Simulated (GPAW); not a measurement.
Computed results, one entry a study.

```
1T-HgI2 monolayer: simulated STM images
1.0
     4.38842    0.00000    0.00000
    -2.19421    3.80049    0.00000
     0.00000    0.00000   21.47980
I Hg
2 1
Direct
  0.66667 0.33333 0.41900
  0.33333 0.66667 0.58100
  0.00000 0.00000 0.50000
# method: GPAW, PAW setups; slab in vacuum (and 1 further level or step)
# program: GPAW 26.7.0
# settings of one run: mode pw, cutoff 400 eV, PBE, k mesh (9, 9), fermi-dirac smearing, smearing width 0.05 eV, nbands 160, dipole on, probe 6.8 Å, height 3 Å, vac 9 Å, STM (-0.5, 0.5) V
# cost: 3 runs, 14 min in all on 1 thread of Arm Neoverse V2, shared host (the runs of this entry)
# notes: The layer’s cell and atoms come from the relaxation; spin-orbit coupling and temperature are left out.
# work function, both faces (Fermi level placed in the gap by the smearing): 5.46 eV
# ionisation energy from the upper face (highest filled level on the mesh): 6.24 eV
# electron affinity from the upper face (lowest empty Kohn-Sham level on the mesh): 4.68 eV
# dipole along the normal: 5.7e-4 e Å, near the numerical noise
```

[Logs are printed without paths, hosts, clocks, repeated set-up lines and the standing remarks that a program may print on its own settings, such as how far it seeks lower states.]

[Hosts, paths, dates, database ids (printed as entryN), source tags and the programs' standing remarks are cut or masked in the printed files.]
